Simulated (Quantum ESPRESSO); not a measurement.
**InGaP2 (invented, CuAu-ordered zincblende type): band edges, effective masses and transport**

Aim: where do the bands of InGaP2 (invented, CuAu-ordered zincblende type) have their extrema, how heavy are electrons and holes, and what Seebeck coefficient follows?

Calculated with Quantum ESPRESSO 7.5; DFT PBE, scalar-relativistic, plane waves, GBRV ultrasoft pseudopotentials.

## Step 1: Starting point

It takes space group P-4m2 (No. 115, tetragonal). The conventional cell has a = 3.952 Å, b = 3.952 Å, c = 5.589 Å, α = 90.00°, β = 90.00°, γ = 90.00°. Nearest to Ga lie 4 P at 2.42 Å. Nearest to In lie 4 P at 2.42 Å. P has 2 Ga at 2.42 Å and 2 In at 2.42 Å nearest. Farther neighbours are not listed.

## Step 2: A first look on a coarse mesh

A cheap first run: it tells metal from semiconductor and sets the mesh and the occupations of what follows.

probe.in

```
 &control
    calculation='scf',
    prefix='x',
    outdir='./tmp',
    pseudo_dir='./pseudo',
    tprnfor=.true.,
    tstress=.true.,
    verbosity='high',
 /
 &system
    ibrav=0,
    nat=4,
    ntyp=3,
    ecutwfc=45.0,
    ecutrho=270.0,
    occupations='smearing',
    smearing='gaussian',
    degauss=0.01,
 /
 &electrons
    conv_thr=1.0d-07,
    mixing_beta=0.7,
    electron_maxstep=100,
 /
ATOMIC_SPECIES
 Ga     69.7230  Ga.upf
 In    114.8180  In.upf
 P      30.9738  P.upf
CELL_PARAMETERS angstrom
     3.951840000    0.000000000    0.000000000
     0.000000000    3.951840000    0.000000000
     0.000000000    0.000000000    5.588750000
ATOMIC_POSITIONS crystal
 Ga     0.000000000   0.000000000   0.000000000
 In     0.500000000   0.500000000   0.500000000
 P      0.000000000   0.500000000   0.250000000
 P      0.500000000   0.000000000   0.750000000
K_POINTS automatic
 4 4 4 0 0 0
```

Run with:

```console
> OMP_NUM_THREADS=1 mpirun -n 4 pw.x -nk 4 -in probe.in > probe.out
```

Output:

```text
Program PWSCF v.7.5

     This program is part of the open-source Quantum ESPRESSO suite
     for quantum simulation of materials; please cite
         "P. Giannozzi et al., J. Phys.:Condens. Matter 21 395502 (2009);
         "P. Giannozzi et al., J. Phys.:Condens. Matter 29 465901 (2017);
         "P. Giannozzi et al., J. Chem. Phys. 152 154105 (2020);
     in publications or presentations arising from this work. More details at

     Message from routine setup:
     using ibrav=0 with symmetry is DISCOURAGED, use correct ibrav instead

     G-vector sticks info
     --------------------
     sticks:   dense  smooth     PW     G-vecs:    dense   smooth      PW
     Sum        1201     793    241                44191    24005    4001

     Using Slab Decomposition

     bravais-lattice index     =            0
     lattice parameter (alat)  =       7.4679  a.u.
     unit-cell volume          =     588.9928 (a.u.)^3
     number of atoms/cell      =            4
     number of atomic types    =            3
     number of electrons       =        42.00
     number of Kohn-Sham states=           25
     kinetic-energy cutoff     =      45.0000  Ry
     charge density cutoff     =     270.0000  Ry
     scf convergence threshold =      1.0E-07
     mixing beta               =       0.7000
     number of iterations used =            8  plain     mixing
     Exchange-correlation=  SLA  PW   PBX  PBC
                           (   1   4   3   4   0   0   0)

     celldm(1)=   7.467895  celldm(2)=   0.000000  celldm(3)=   0.000000
     celldm(4)=   0.000000  celldm(5)=   0.000000  celldm(6)=   0.000000

     crystal axes: (cart. coord. in units of alat)
               a(1) = (   1.000000   0.000000   0.000000 )
               a(2) = (   0.000000   1.000000   0.000000 )
               a(3) = (   0.000000   0.000000   1.414215 )

     reciprocal axes: (cart. coord. in units 2 pi/alat)
               b(1) = (  1.000000  0.000000  0.000000 )
               b(2) = (  0.000000  1.000000  0.000000 )
               b(3) = (  0.000000  0.000000  0.707106 )

     PseudoPot. # 1 for Ga read from file:
     ./pseudo/Ga.upf
     Pseudo is Ultrasoft + core correction, Zval = 19.0
     Using radial grid of  871 points,  6 beta functions with:
                l(1) =   0
                l(2) =   0
                l(3) =   1
                l(4) =   1
                l(5) =   2
                l(6) =   2
     Q(r) pseudized with  8 coefficients,  rinner =    1.250   1.250   1.250
                                                       1.250   1.250

     PseudoPot. # 2 for In read from file:
     ./pseudo/In.upf
     Pseudo is Ultrasoft + core correction, Zval = 13.0
     Using radial grid of  889 points,  6 beta functions with:
                l(1) =   0
                l(2) =   0
                l(3) =   1
                l(4) =   1
                l(5) =   2
                l(6) =   2
     Q(r) pseudized with  6 coefficients,  rinner =    1.400   1.400   1.400
                                                       1.400   1.400

     PseudoPot. # 3 for P  read from file:
     ./pseudo/P.upf
     Pseudo is Ultrasoft + core correction, Zval =  5.0
     Using radial grid of  903 points,  6 beta functions with:
                l(1) =   0
                l(2) =   0
                l(3) =   1
                l(4) =   1
                l(5) =   2
                l(6) =   2
     Q(r) pseudized with  8 coefficients,  rinner =    1.300   1.300   1.300
                                                       1.300   1.300

     atomic species   valence    mass     pseudopotential
     Ga               19.00    69.72300     Ga( 1.00)
     In               13.00   114.81800     In( 1.00)
     P                 5.00    30.97380     P ( 1.00)

      8 Sym. Ops. (no inversion) found

                                    s                        frac. trans.

      isym =  1     identity

 cryst.   s( 1) = (     1          0          0      )
                  (     0          1          0      )
                  (     0          0          1      )

 cart.    s( 1) = (  1.0000000  0.0000000  0.0000000 )
                  (  0.0000000  1.0000000  0.0000000 )
                  (  0.0000000  0.0000000  1.0000000 )

      isym =  2     180 deg rotation - cart. axis [0,0,1]

 cryst.   s( 2) = (    -1          0          0      )
                  (     0         -1          0      )
                  (     0          0          1      )

 cart.    s( 2) = ( -1.0000000  0.0000000  0.0000000 )
                  (  0.0000000 -1.0000000  0.0000000 )
                  (  0.0000000  0.0000000  1.0000000 )

      isym =  3     180 deg rotation - cart. axis [1,1,0]

 cryst.   s( 3) = (     0          1          0      )
                  (     1          0          0      )
                  (     0          0         -1      )

 cart.    s( 3) = (  0.0000000  1.0000000  0.0000000 )
                  (  1.0000000  0.0000000  0.0000000 )
                  (  0.0000000  0.0000000 -1.0000000 )

      isym =  4     180 deg rotation - cart. axis [1,-1,0]

 cryst.   s( 4) = (     0         -1          0      )
                  (    -1          0          0      )
                  (     0          0         -1      )

 cart.    s( 4) = (  0.0000000 -1.0000000  0.0000000 )
                  ( -1.0000000  0.0000000  0.0000000 )
                  (  0.0000000  0.0000000 -1.0000000 )

      isym =  5     inv. 180 deg rotation - cart. axis [0,1,0]

 cryst.   s( 5) = (     1          0          0      )
[...]
cart.    s( 5) = (  1.0000000  0.0000000  0.0000000 )
[...]
isym =  6     inv. 180 deg rotation - cart. axis [1,0,0]

 cryst.   s( 6) = (    -1          0          0      )
[...]
cart.    s( 6) = ( -1.0000000  0.0000000  0.0000000 )
[...]
isym =  7     inv.  90 deg rotation - cart. axis [0,0,-1]

 cryst.   s( 7) = (     0          1          0      )
                  (    -1          0          0      )
                  (     0          0         -1      )

 cart.    s( 7) = (  0.0000000 -1.0000000  0.0000000 )
                  (  1.0000000  0.0000000  0.0000000 )
                  (  0.0000000  0.0000000 -1.0000000 )

      isym =  8     inv.  90 deg rotation - cart. axis [0,0,1]

 cryst.   s( 8) = (     0         -1          0      )
                  (     1          0          0      )
                  (     0          0         -1      )

 cart.    s( 8) = (  0.0000000  1.0000000  0.0000000 )
                  ( -1.0000000  0.0000000  0.0000000 )
[...]
12.2935

     occupation numbers
[...]
0.0000

          k = 0.0000-0.5000 0.0000 (  3012 PWs)   bands (ev):

[...]
13.2577

     occupation numbers
[...]
0.0000

          k = 0.0000-0.5000 0.1768 (  3000 PWs)   bands (ev):

[...]
12.6235

     occupation numbers
[...]
0.0000

          k = 0.0000-0.5000-0.3536 (  3004 PWs)   bands (ev):

[...]
occupation numbers
[...]
k = 0.2500 0.2500 0.0000 (  2971 PWs)   bands (ev):

[...]
occupation numbers
[...]
k = 0.2500 0.2500 0.1768 (  3009 PWs)   bands (ev):

[...]
occupation numbers
[...]
k = 0.2500 0.2500-0.3536 (  3012 PWs)   bands (ev):

[...]
occupation numbers
[...]
k = 0.2500-0.5000 0.0000 (  3004 PWs)   bands (ev):

[...]
occupation numbers
[...]
k = 0.2500-0.5000 0.1768 (  2996 PWs)   bands (ev):

[...]
occupation numbers
[...]
k = 0.2500-0.5000-0.3536 (  3028 PWs)   bands (ev):

[...]
12.1770

     occupation numbers
[...]
0.0000

          k =-0.5000-0.5000 0.0000 (  3048 PWs)   bands (ev):

[...]
10.2481

     occupation numbers
[...]
0.0000

          k =-0.5000-0.5000 0.1768 (  3028 PWs)   bands (ev):

[...]
11.3066

     occupation numbers
[...]
1.0000   1.0000   1.0000   1.0000   1.0000   1.0000   1.0000   1.0000
     1.0000   1.0000   1.0000   1.0000   1.0000   0.0000   0.0000   0.0000
     0.0000

          k =-0.5000-0.5000-0.3536 (  2960 PWs)   bands (ev):

   -86.2555 -86.2484 -86.2484  -6.7649  -6.7649  -6.6155  -6.6029  -6.5889
    -6.5654  -6.5654  -6.3962  -6.3800  -6.3000  -1.4401  -1.4401   1.4277
     1.8199   4.4494   4.4638   4.5201   4.5201  11.9990  12.3277  12.3277
    13.7679

     occupation numbers
     1.0000   1.0000   1.0000   1.0000   1.0000   1.0000   1.0000   1.0000
     1.0000   1.0000   1.0000   1.0000   1.0000   1.0000   1.0000   1.0000
     1.0000   1.0000   1.0000   1.0000   1.0000   0.0000   0.0000   0.0000
     0.0000

     the Fermi energy is     8.5062 ev

!    total energy              =    -579.91570562 Ry
     estimated scf accuracy    <       0.00000002 Ry
     smearing contrib. (-TS)   =      -0.00000000 Ry
     internal energy E=F+TS    =    -579.91570562 Ry

     The total energy is F=E-TS. E is the sum of the following terms:
     one-electron contribution =    -461.46938951 Ry
     hartree contribution      =     252.02305522 Ry
     xc contribution           =     -98.35090646 Ry
     ewald contribution        =    -272.11846487 Ry

     convergence has been achieved in  17 iterations

     Forces acting on atoms (cartesian axes, Ry/au):

     atom    1 type  1   force =     0.00000000    0.00000000    0.00000000
     atom    2 type  2   force =     0.00000000    0.00000000    0.00000000
     atom    3 type  3   force =     0.00000000    0.00000000   -0.06980523
     atom    4 type  3   force =     0.00000000    0.00000000    0.06980523
     The non-local contrib.  to forces
     atom    1 type  1   force =     0.00000000    0.00000000    0.00000000
     atom    2 type  2   force =     0.00000000    0.00000000    0.00000000
     atom    3 type  3   force =     0.00000000    0.00000000   -0.05948404
     atom    4 type  3   force =     0.00000000    0.00000000    0.05948404
     The ionic contribution  to forces
     atom    1 type  1   force =     0.00000000   -0.00000000   -0.00000000
     atom    2 type  2   force =    -0.00000000   -0.00000000    0.00000000
     atom    3 type  3   force =     0.00000000    0.00000000    2.53756880
     atom    4 type  3   force =    -0.00000000   -0.00000000   -2.53756880
     The local contribution  to forces
     atom    1 type  1   force =     0.00000000    0.00000000    0.00000000
     atom    2 type  2   force =     0.00000000    0.00000000    0.00000000
     atom    3 type  3   force =     0.00000000   -0.00000000   -2.55153729
     atom    4 type  3   force =    -0.00000000   -0.00000000    2.55153729
     The core correction contribution to forces
[...]
The Hubbard contrib.    to forces
     atom    1 type  1   force =     0.00000000    0.00000000    0.00000000
     atom    2 type  2   force =     0.00000000    0.00000000    0.00000000
     atom    3 type  3   force =     0.00000000    0.00000000    0.00000000
     atom    4 type  3   force =     0.00000000    0.00000000    0.00000000
     The SCF correction term to forces
     atom    1 type  1   force =     0.00000000    0.00000000   -0.00000000
     atom    2 type  2   force =     0.00000000   -0.00000000    0.00000000
     atom    3 type  3   force =     0.00000000    0.00000000   -0.00010315
     atom    4 type  3   force =     0.00000000   -0.00000000    0.00010315

     Total force =     0.098720     Total SCF correction =     0.000146

     Computing stress (Cartesian axis) and pressure

          total   stress  (Ry/bohr**3)                   (kbar)     P=       67.13
   0.00047712   0.00000000   0.00000000           70.19        0.00        0.00
   0.00000000   0.00047712   0.00000000            0.00       70.19        0.00
   0.00000000   0.00000000   0.00041479            0.00        0.00       61.02

     kinetic stress (kbar)  11578.63     -0.00      0.00
                               -0.00  11578.63      0.00
                                0.00      0.00  11562.56

     local   stress (kbar)  -7557.19      0.00      0.00
                                0.00  -7557.19      0.00
                                0.00      0.00  -5005.48

     nonloc. stress (kbar)   2700.21     -0.00      0.00
                               -0.00   2700.21      0.00
                                0.00      0.00   2689.34

     hartree stress (kbar)  21426.04     -0.00     -0.00
                               -0.00  21426.04      0.00
                               -0.00      0.00  20092.44

     exc-cor stress (kbar)   2582.07      0.00     -0.00
                                0.00   2582.07     -0.00
                               -0.00     -0.00   2581.77

     corecor stress (kbar)  -8405.29      0.00      0.00
                                0.00  -8405.29     -0.00
                                0.00     -0.00  -8404.68

     ewald   stress (kbar) -22254.29     -0.00      0.00
                               -0.00 -22254.29      0.00
                                0.00      0.00 -23454.92

     hubbard stress (kbar)      0.00      0.00      0.00
                                0.00      0.00      0.00
                                0.00      0.00      0.00

     DFT-D   stress (kbar)      0.00      0.00      0.00
[...]
XDM     stress (kbar)      0.00      0.00      0.00
[...]
dft-nl  stress (kbar)      0.00      0.00      0.00
                                0.00      0.00      0.00
                                0.00      0.00      0.00

     TS-vdW  stress (kbar)      0.00      0.00      0.00
                                0.00      0.00      0.00
                                0.00      0.00      0.00

     MDB     stress (kbar)      0.00      0.00      0.00
                                0.00      0.00      0.00
                                0.00      0.00      0.00

     3D-RISM stress (kbar)      0.00      0.00      0.00
                                0.00      0.00      0.00
                                0.00      0.00      0.00

     Writing all to output data dir ./tmp/x.save/ :
     XML data file, charge density, pseudopotentials, collected wavefunctions

   JOB DONE.
```

The job ended after 16 s (4 MPI ranks of Arm Neoverse V1, shared host; peak memory 0.11 GiB; 61 s of CPU time).

A gap read on the k-mesh alone can miss the band edges.

Numbers from this step:

```
free energy                  : -7890.1551 eV
energy per atom              : -1972.5388 eV
volume per atom              : 21.82 Å³
pressure                     : 6.713 GPa
gap on the ground-state mesh : 1.198 eV
```

Force by atom:

```
atom  x (eV/Å)  y (eV/Å)  z (eV/Å)  size
 Ga1      0.00      0.00      0.00  0.00
 In2      0.00      0.00      0.00  0.00
  P3      0.00      0.00     -1.79  1.79
  P4      0.00      0.00      1.79  1.79
```

The cell starts compressed (6.7 GPa), and the mesh shows a gap of 1.20 eV.

[end of part 1 of 8]

[Launcher and loader lines and one remark on files are left out of these logs.]

[Logs are printed without paths, hosts, clocks, repeated set-up lines and the standing remarks that a program may print on its own settings, such as how far it seeks lower states.]

[Hosts, paths, dates, database ids (printed as entryN), source tags and the programs' standing remarks are cut or masked in the printed files.]
